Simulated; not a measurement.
# MgAs2 (built on the sites of a database entry of SrN2): following an unstable mode, part 2 of 3

Wanted: the energy along a soft mode of MgAs2 (built on the sites of a database entry of SrN2) and the structure at the end.

DFT PBE+D3(BJ), scalar-relativistic, plane waves, PAW.

So far, highest frequency on the path or at a solved wavevector (cm⁻¹): step 2 (response at finite wavevector) 252. Also lowest frequency on the path (cm⁻¹): step 2 -66.3.

The structure was built from a prototype and need not be the compound's stable phase.

### 3. The mode frozen in, largest atomic shift 0 Å

The mode followed lies at q = (0, 0, -0.5) with frequency 66.3i cm⁻¹, the softest among the wavevectors solved. At small amplitude the distorted cell has space group no. 63 by a symmetry search on the positions. The undistorted cell that holds it gives the zero of energy on the same k mesh.

System of this step: MgAs2 (built on the sites of a database entry of SrN2). It takes space group I4/mmm (No. 139, tetragonal). Conventional cell: a = 3.625 Å, b = 3.625 Å, c = 8.603 Å, α = 90.00°, β = 90.00°, γ = 90.00°. Mg has 10 As at 2.85 to 3.04 Å nearest. Nearest to As lie 1 As at 2.51 Å and 5 Mg at 2.85 to 3.04 Å. Farther neighbours are not listed.

input.yaml reads:

```yaml
crystal:
  lattice:
    - [-1.8124776068, 1.8124776068, 4.3016932917]
    - [1.8124776068, -1.8124776068, 4.3016932917]
    - [3.6249552135, 3.6249552135, 0.0]
  atoms:
    - { symbol: Mg, position: [0.5, 0.5, 0.5] }
    - { symbol: Mg, position: [0.0, 0.0, 0.0] }
    - { symbol: As, position: [0.3539007466, 0.3539007466, 0.0] }
    - { symbol: As, position: [0.8539007466, 0.8539007466, 0.5] }
    - { symbol: As, position: [0.6460992534, 0.6460992534, 0.0] }
    - { symbol: As, position: [0.1460992534, 0.1460992534, 0.5] }
kpoints:
  mp_grid: { grid: [8, 8, 8] }
hamiltonian:
  xc: pbe
  dispersion: d3bj
scf:
  occupations: { method: methfessel_paxton, width: 0.2 }
output:
  forces: true
  stress: true
  eigenvalues: true
```

Launch:

```console
dft run input.yaml --threads 8 --pin off --max-ram 14336MiB --backend cpu --events-out ev --progress --plain --runs-dir out
```

Numbers of over 12 decimals in the logs are rounded to 6 here.

Output:

```text
[...]
Crystal: 6 atoms, lattice volume = 113.051 Å³
Basis set: ecut = 420 eV, 2183 PW (Γ), exchange–correlation on 72×72×72 points (8 copies of the dense FFT grid, shifted against one another)
Bands: 48, of which v1, the nominal top of the filled ones, is band 40 counted from 1 (39 counted from 0)
Symmetry: 16 space group operations
[...]
k-points: 105 of 512
[...]
k-point 0: bands = [... 36 lower, 7.2236, 10.0781, 10.0809, 10.4844, 10.4869, 11.1316, 11.2554, 11.8329, ... 4 higher]
  k-point 1: bands = [... 36 lower, 7.3343, 9.5908, 9.8477, 10.0373, 10.2283, 10.4967, 11.8358, 12.2497, ... 4 higher]
  k-point 2: bands = [... 36 lower, 7.6649, 9.0361, 9.2568, 9.2972, 9.6450, 9.6912, 12.1268, 13.0074, ... 4 higher]
  k-point 104: bands = [... 36 lower, 9.9999, 9.9999, 10.3070, 10.3070, 12.2490, 12.2490, 13.4436, 13.4436, ... 4 higher]
[key lines of the parts left out:]
SCF converged after 7 iterations
Free energy (F): -23274.861103 eV
Fermi energy:    10.612093 eV
P = ⅓ Tr σ = -0.0909 GPa (-0.909 kbar)
```

Elapsed: 2.2 s, on 8 threads of AMD EPYC 9R14 (Zen 4), shared host; peak memory 0.86 GiB.

This step gave:

| Quantity | Value |
| --- | --- |
| pressure | -0.09091 GPa |
| energy from the undistorted cell | 0 meV/atom |

The run ends at a pressure of -0.09 GPa, with forces up to 0.056 eV/Å.

### 4. The mode frozen in, largest atomic shift 0.6 Å

The atoms are moved along the unstable eigenvector, the largest shift by 0.6 Å, with the cell fixed.

input.yaml, the sections that differ from step 3:

```yaml
crystal:
  lattice:
    - [-1.8124776068, 1.8124776068, 4.3016932917]
    - [1.8124776068, -1.8124776068, 4.3016932917]
    - [3.6249552135, 3.6249552135, 0.0]
  atoms:
    - { symbol: Mg, position: [0.5589522529, 0.5589522529, 0.5] }
    - { symbol: Mg, position: [-0.0589522529, -0.0589522529, 0.0] }
    - { symbol: As, position: [0.2841607675, 0.2841607675, 0.0] }
    - { symbol: As, position: [0.9236407256, 0.9236407256, 0.5] }
    - { symbol: As, position: [0.5763592744, 0.5763592744, 0.0] }
    - { symbol: As, position: [0.2158392325, 0.2158392325, 0.5] }
# kpoints, hamiltonian, scf, output: as in step 3
```

Output:

```text
[...]
Crystal: 6 atoms, lattice volume = 113.051 Å³
Basis set: ecut = 420 eV, 2183 PW (Γ), exchange–correlation on 72×72×72 points (8 copies of the dense FFT grid, shifted against one another)
Bands: 48, of which v1, the nominal top of the filled ones, is band 40 counted from 1 (39 counted from 0)
Symmetry: 8 space group operations
[...]
k-points: 105 of 512
[...]
k-point 0: bands = [... 36 lower, 7.1242, 8.7653, 9.8867, 10.2205, 10.3742, 11.0343, 12.2016, 12.2837, ... 4 higher]
  k-point 1: bands = [... 36 lower, 7.1965, 8.7322, 9.5465, 9.9742, 10.1296, 10.8011, 11.9393, 12.6634, ... 4 higher]
  k-point 2: bands = [... 36 lower, 7.4095, 8.8746, 8.8994, 9.3987, 9.5675, 10.3926, 11.4032, 13.6307, ... 4 higher]
  k-point 104: bands = [... 36 lower, 9.4410, 9.4410, 11.2179, 11.2179, 12.1787, 12.1787, 12.5717, 12.5717, ... 4 higher]
[key lines of the parts left out:]
SCF converged after 8 iterations
Free energy (F): -23275.087428 eV
Fermi energy:    10.646531 eV
P = ⅓ Tr σ = 3.7037 GPa (37.037 kbar)
```

The job ended after 2.5 s (8 threads; peak memory 0.86 GiB; 17 s of CPU time).

Numbers from this step:

| Property | Result |
| --- | --- |
| pressure | 3.704 GPa |
| energy from the undistorted cell | -37.70 meV/atom |

The energy, extrapolated to zero smearing, is -37.70 meV/atom against the undistorted cell.

The run ends at a pressure of 3.70 GPa, with forces up to 0.20 eV/Å.

### 5. Energy along the mode, all amplitudes (two of the runs are shown above)

An imaginary frequency means negative curvature, so the energy should fall and then rise again as anharmonic terms take over.

Numbers from this step:

* depth at the lowest point sampled: 37.70 meV/atom
* largest atomic shift at that point: 0.6 Å

The energy from the parent by largest atomic shift:

```csv
largest atomic shift (Å),energy from the parent (meV/atom)
0.000,0
0.040,-0.771
0.080,-2.74
0.140,-6.62
0.220,-12.8
0.320,-20.8
0.450,-30.0
0.600,-37.7
```

Displacement at unit largest shift by atom:

```csv
atom,x (Å),y (Å),z (Å),size
Mg1,0.00,0.00,0.84,0.84
Mg2,0.00,0.00,-0.84,0.84
As3,0.00,0.00,-1.00,1.00
As4,0.00,0.00,1.00,1.00
As5,0.00,0.00,-1.00,1.00
As6,0.00,0.00,1.00,1.00
```

The lowest of the steps tried is the last one, at 0.6 Å, 37.7 meV/atom below the parent; the bottom of the well need not coincide with a step.

### 6. Relaxing from the distorted cell

Starting from the lowest point found, all atoms and the cell are let go, so that strain and other modes of the same symmetry can join in.

Edit input.yaml of step 4 so:

```diff
@@ -23 +23,6 @@
   eigenvalues: true
+relax:
+  adjacent_minimum: "off"
+  f_tol: 0.002
+  max_steps: 120
+  cell: { stress_tol: 0.03 }
```

Output:

```text
[...]
Crystal: 6 atoms, lattice volume = 113.051 Å³
Basis set: ecut = 420 eV, 2183 PW (Γ), exchange–correlation on 72×72×72 points (8 copies of the dense FFT grid, shifted against one another)
Bands: 48, of which v1, the nominal top of the filled ones, is band 40 counted from 1 (39 counted from 0)
Symmetry: 8 space group operations
[...]
k-points: 105 of 512
[...]
SCF iter   1: F=—  HF=-23275.091950 eV  |F-HF|=—  |Δ(HF+E_count)|=         —  Δρ=2.77e-3  dr2=1.31e-2  ethr=1.77e-3  ⟨swp⟩=5.9  Hψ=18158  notcnv=0
[...]
SCF iter   8: F=-23275.087428 eV  HF=-23275.087428 eV  |F-HF|=4.19e-8  |Δ(HF+E_count)|=   2.44e-7  S|Δr|=    0.00e0  Δρ=5.56e-6  dr2=4.10e-8  ethr=1.25e-10  ⟨swp⟩=7.2  Hψ=23949  notcnv=0
SCF 1 converged in 8 iterations: F = -23275.087428 eV  dr2 = 4.10e-8
[...]
relax step   1: F+E_penalty+E_count = -23275.08742806 eV  Δ(F+E_penalty+E_count) = +0.000e0 eV  max|allowed force component| = 2.019e-1 eV/Å  Δτ_max = 0.0000 Å  P = +3.704 GPa  Ω = 113.051 Å³  (8 SCF iters, dr2 threshold 1.00e-7 eV, accepted)
Crystal: 6 atoms, lattice volume = 117.639 Å³
Basis set: ecut = 420 eV, 2307 PW (Γ), exchange–correlation on 72×72×72 points (8 copies of the dense FFT grid, shifted against one another)
[...]
SCF iter   7: F=-23275.266288 eV  HF=-23275.266288 eV  |F-HF|=6.80e-9  |Δ(HF+E_count)|=   4.50e-7  S|Δr|=    0.00e0  Δρ=9.02e-6  dr2=1.40e-7  ethr=7.50e-10  ⟨swp⟩=6.3  Hψ=22032  notcnv=0
SCF 2 converged in 7 iterations: F = -23275.266288 eV  dr2 = 1.40e-7
relax step   2: F+E_penalty+E_count = -23275.26628787 eV  Δ(F+E_penalty+E_count) = -1.789e-1 eV  max|allowed force component| = 1.590e-1 eV/Å  Δτ_max = 0.1239 Å  P = -0.273 GPa  Ω = 117.639 Å³  energy of the carried Pulay correction = -5.351e-4 eV  (7 SCF iters, dr2 threshold 6.00e-7 eV, accepted)
Crystal: 6 atoms, lattice volume = 117.892 Å³
Basis set: ecut = 420 eV, 2323 PW (Γ), exchange–correlation on 72×72×72 points (8 copies of the dense FFT grid, shifted against one another)
[...]
SCF iter   7: F=-23275.311583 eV  HF=-23275.311583 eV  |F-HF|=2.36e-7  |Δ(HF+E_count)|=   2.18e-7  S|Δr|=    0.00e0  Δρ=8.95e-6  dr2=1.39e-7  ethr=7.50e-10  ⟨swp⟩=7.0  Hψ=23886  notcnv=0
SCF 3 converged in 7 iterations: F = -23275.311583 eV  dr2 = 1.39e-7
relax step   3: F+E_penalty+E_count = -23275.31158271 eV  Δ(F+E_penalty+E_count) = -4.529e-2 eV  max|allowed force component| = 7.295e-2 eV/Å  Δτ_max = 0.1370 Å  P = -0.479 GPa  Ω = 117.892 Å³  energy of the carried Pulay correction = -5.640e-4 eV  (7 SCF iters, dr2 threshold 6.00e-7 eV, accepted)
[...]
relax step   4: F+E_penalty+E_count = -23275.31508548 eV  Δ(F+E_penalty+E_count) = -3.503e-3 eV  max|allowed force component| = 2.374e-2 eV/Å  Δτ_max = 0.0599 Å  P = -0.083 GPa  Ω = 116.879 Å³  energy of the carried Pulay correction = -4.480e-4 eV  (6 SCF iters, dr2 threshold 6.00e-7 eV, accepted)
[...]
relax step   5: F+E_penalty+E_count = -23275.31447939 eV  Δ(F+E_penalty+E_count) = +6.061e-4 eV  max|allowed force component| = 2.143e-2 eV/Å  Δτ_max = 0.0069 Å  P = -0.212 GPa  Ω = 117.368 Å³  energy of the carried Pulay correction = -5.041e-4 eV  (6 SCF iters, dr2 threshold 3.04e-7 eV, rejected (line search))
[...]
relax step   6: F+E_penalty+E_count = -23275.31677574 eV  Δ(F+E_penalty+E_count) = -1.690e-3 eV  max|allowed force component| = 8.330e-3 eV/Å  Δτ_max = 0.0195 Å  P = +0.081 GPa  Ω = 116.789 Å³  energy of the carried Pulay correction = -4.376e-4 eV  (10 SCF iters, accepted)
[...]
relax step   7: F+E_penalty+E_count = -23275.31682451 eV  Δ(F+E_penalty+E_count) = -4.877e-5 eV  max|allowed force component| = 3.162e-3 eV/Å  Δτ_max = 0.0054 Å  P = -0.031 GPa  Ω = 116.997 Å³  energy of the carried Pulay correction = -4.616e-4 eV  (6 SCF iters, dr2 threshold 2.46e-8 eV, accepted)
[...]
relax step   8: F+E_penalty+E_count = -23275.31684215 eV  Δ(F+E_penalty+E_count) = -1.764e-5 eV  max|allowed force component| = 2.548e-4 eV/Å  Δτ_max = 0.0008 Å  P = -0.000 GPa  Ω = 116.939 Å³  energy of the carried Pulay correction = -4.549e-4 eV  (5 SCF iters, dr2 threshold 4.73e-9 eV, accepted)
[...]
SCF iter   6: F=-23275.317551 eV  HF=-23275.317551 eV  |F-HF|=7.28e-12  |Δ(HF+E_count)|=  7.28e-12  S|Δr|=    0.00e0  Δρ=8.59e-8  dr2=1.39e-11  ethr=1.00e-12  ⟨swp⟩=6.1  Hψ=24283  notcnv=0
SCF 9 converged in 6 iterations: F = -23275.317551 eV  dr2 = 1.39e-11
relax step   9: F+E_penalty+E_count = -23275.31755061 eV  Δ(F+E_penalty+E_count) = -7.085e-4 eV  max|allowed force component| = 2.187e-4 eV/Å  Δτ_max = 0.0000 Å  P = +0.007 GPa  Ω = 116.939 Å³  stress off target by 1.75e-2 GPa  SCF on the basis re-selected at this cell (its energy is not comparable with the rows above)  (6 SCF iters)
basis re-selected at this cell: Δ(F+E_penalty+E_count) = -7.085e-4 eV, ΔP = +0.007 GPa vs the last step (what re-selecting the basis moved, of the pressure what is left beyond the Pulay correction that the steps carried, after the strain that the cell walked since its last selection, with what the two solves' SCF thresholds leave and, on support functions, any second-order correction that the steps lacked; it is no m [...]
SCF converged after 6 iterations
[...]
Free energy (F): -23275.317551 eV
[...]
Internal energy: -23275.311389 eV  (E = F + TS)
E sigma→0 (E₀):  -23275.316010 eV
Entropy (-TS):   -0.006161 eV (-1.027 meV/atom)
Fermi energy:    10.179579 eV
[...]
--- Forces (eV/Å), atoms counted from 1 ---
  atom   1  Mg     0.00000000     0.00000000     0.00021868
  atom   2  Mg    -0.00000000    -0.00000000    -0.00021868
  atom   3  As    -0.00000000     0.00000000     0.00014093
  atom   4  As    -0.00000000     0.00000000     0.00010558
  atom   5  As     0.00000000    -0.00000000    -0.00010558
  atom   6  As     0.00000000    -0.00000000    -0.00014093
  max |Σ_I F_I| component: 1.04e-17 eV/Å
--- Stress (GPa, compression-positive) ---
        0.010604       0.006867       0.000000
        0.006867       0.010604      -0.000000
        0.000000      -0.000000      -0.000145
  P = ⅓ Tr σ = 0.0070 GPa (0.070 kbar)
--- Band table (eV; the first three rows and the last of 105) ---
  k-point 0: bands = [... 36 lower, 6.9281, 8.5535, 9.4336, 9.6171, 9.7354, 10.0311, 11.5093, 11.8910, ... 4 higher]
  k-point 1: bands = [... 36 lower, 6.9880, 8.5230, 9.2418, 9.2572, 9.5515, 10.0495, 11.3814, 12.1127, ... 4 higher]
  k-point 2: bands = [... 36 lower, 7.1590, 8.5941, 8.6727, 8.7879, 9.1113, 9.9216, 10.9085, 12.9375, ... 4 higher]
  k-point 104: bands = [... 36 lower, 9.2002, 9.2002, 10.1665, 10.1665, 12.0829, 12.0829, 12.1019, 12.1019, ... 4 higher]
--- Relaxed structure (8 steps of the walk, 7 accepted, 1 SCFs on fresh bases) ---
  F+E_penalty+E_count = -23275.31755061 eV   max|allowed force component| = 2.187e-4 eV/Å   (the final SCF, on the basis selected at the relaxed cell)
  cell:  # Å, volume = 116.9390 Å³
    - [-1.836079, 1.836079, 4.184601]
    - [1.836079, -1.836079, 4.184601]
    - [3.804995, 3.804995, 0]
  atoms:
    - { symbol: Mg, position: [0.594303, 0.594303, 0.5] }
    - { symbol: Mg, position: [-0.094303, -0.094303, 0] }
    - { symbol: As, position: [0.257367, 0.257367, 0] }
    - { symbol: As, position: [0.943175, 0.943175, 0.5] }
    - { symbol: As, position: [0.556825, 0.556825, 0] }
    - { symbol: As, position: [0.242633, 0.242633, 0.5] }
```

It took 22 s on 8 threads; peak memory 0.93 GiB; 2.7 min of CPU time.

The steps of the relaxation:

```csv
step,energy less that of the first step (eV),largest force component (eV/Å),pressure (GPa),volume (Å³)
1,0.0000,0.2019,3.70,113.05
2,-0.1789,0.1590,-0.27,117.64
3,-0.2242,0.0730,-0.48,117.89
4,-0.2277,0.0237,-0.08,116.88
5,-0.2271,0.0214,-0.21,117.37
6,-0.2293,0.0083,0.08,116.79
7,-0.2294,0.0032,-0.03,117.00
8,-0.2294,0.0003,0.00,116.94
9*,-0.2301,0.0002,0.01,116.94
```

Relaxation steps marked * repeat the geometry before them on a plane-wave basis chosen anew for their cell, so energy and pressure can jump there. Relaxation step 5 was tried and not accepted.

Forces are held to the 8 operations that the run works with; a distortion that breaks them can't arise in this run.

```csv
"conventional cell, symmetrised",before,after,change
a (Å),5.126,5.193,+1.3 %
b (Å),8.603,8.369,-2.7 %
c (Å),5.126,5.381,+5.0 %
volume (Å³/atom),18.84,19.49,+3.4 %
```

The atoms that moved most (Å, as changes of fractional coordinates times the final cell):

```csv
atom,dx,dy,dz,length
Mg2,0.000,0.000,-0.296,0.296
Mg1,0.000,0.000,0.296,0.296
As6,0.000,0.000,0.224,0.224
As3,0.000,0.000,-0.224,0.224
As4,0.000,0.000,0.163,0.163
As5,0.000,0.000,-0.163,0.163
```

The relaxed structure:

```xyz
6
Lattice="-1.8361 1.8361 4.1846 1.8361 -1.8361 4.1846 3.8050 3.8050 0.0000" Properties=species:S:1:pos:R:3 pbc="T T T"
Mg    1.9025    1.9025    4.9738
Mg    0.0000    0.0000   -0.7892
As    0.0000    0.0000    2.1540
As    1.9025    1.9025    7.8936
As    0.0000    0.0000    4.6602
As    1.9025    1.9025    2.0306
```

This step gave:

```yaml
pressure: 0.007021 GPa
volume_per_atom: 19.49 Å³
```

The distorted start has space group Cmcm; the relaxation ends in Cmcm.

### 7. The new phase in its own primitive cell

The relaxed structure is symmetrised, reduced to its primitive cell and relaxed tightly, as its phonons need.

input.yaml, the sections that differ from step 6:

```yaml
crystal:
  lattice:
    - [2.5966072093, -4.1846007878, 0.0]
    - [2.5966072093, 4.1846007878, 0.0]
    - [0.0, 0.0, 5.3810750342]
  atoms:
    - { symbol: Mg, position: [0.155696874, 0.844303126, 0.25] }
    - { symbol: Mg, position: [0.844303126, 0.155696874, 0.75] }
    - { symbol: As, position: [0.4926330169, 0.5073669831, 0.75] }
    - { symbol: As, position: [0.8068249207, 0.1931750793, 0.25] }
    - { symbol: As, position: [0.1931750793, 0.8068249207, 0.75] }
    - { symbol: As, position: [0.5073669831, 0.4926330169, 0.25] }
relax:
  adjacent_minimum: "off"
  f_tol: 0.001
  max_steps: 60
  cell: { stress_tol: 0.01 }
# kpoints, hamiltonian, scf, output: as in step 6
```

Output:

```text
[...]
Crystal: 6 atoms, lattice volume = 116.939 Å³
Basis set: ecut = 420 eV, 2277 PW (Γ), exchange–correlation on 72×72×72 points (8 copies of the dense FFT grid, shifted against one another)
Bands: 48, of which v1, the nominal top of the filled ones, is band 40 counted from 1 (39 counted from 0)
Symmetry: 8 space group operations
[...]
k-points: 105 of 512
[...]
cell:  # Å, volume = 116.9565 Å³
    - [2.596721, -4.184585, 0]
    - [2.596721, 4.184585, 0]
    - [0, 0, 5.381665]
  atoms:
    - { symbol: Mg, position: [0.155698, 0.844302, 0.25] }
    - { symbol: Mg, position: [0.844302, 0.155698, 0.750000] }
    - { symbol: As, position: [0.492630, 0.507370, 0.750000] }
    - { symbol: As, position: [0.806827, 0.193173, 0.25] }
    - { symbol: As, position: [0.193173, 0.806827, 0.750000] }
    - { symbol: As, position: [0.507370, 0.492630, 0.25] }
[key lines of the parts left out:]
SCF converged after 9 iterations
Free energy (F): -23275.317551 eV
Fermi energy:    10.177505 eV
P = ⅓ Tr σ = -0.0031 GPa (-0.031 kbar)
```

The job ended after 7.1 s (8 threads; peak memory 0.92 GiB; 51 s of CPU time).

Little changed from the start: no atom moved by 0.005 Å and no cell edge by 0.1 %.

This step gave:

```
pressure : -0.003076 GPa
```

The largest force component left is 0.18 meV/Å and the pressure is -0.003 GPa, within the tolerances set. The cell now holds 19.49 Å³/atom.

[end of part 2 of 3]

[Logs are printed without paths, hosts, clocks, repeated set-up lines and the standing remarks that a program may print on its own settings, such as how far it seeks lower states.]

[Hosts, paths, dates, database ids (printed as entryN), source tags and the programs' standing remarks are cut or masked in the printed files.]
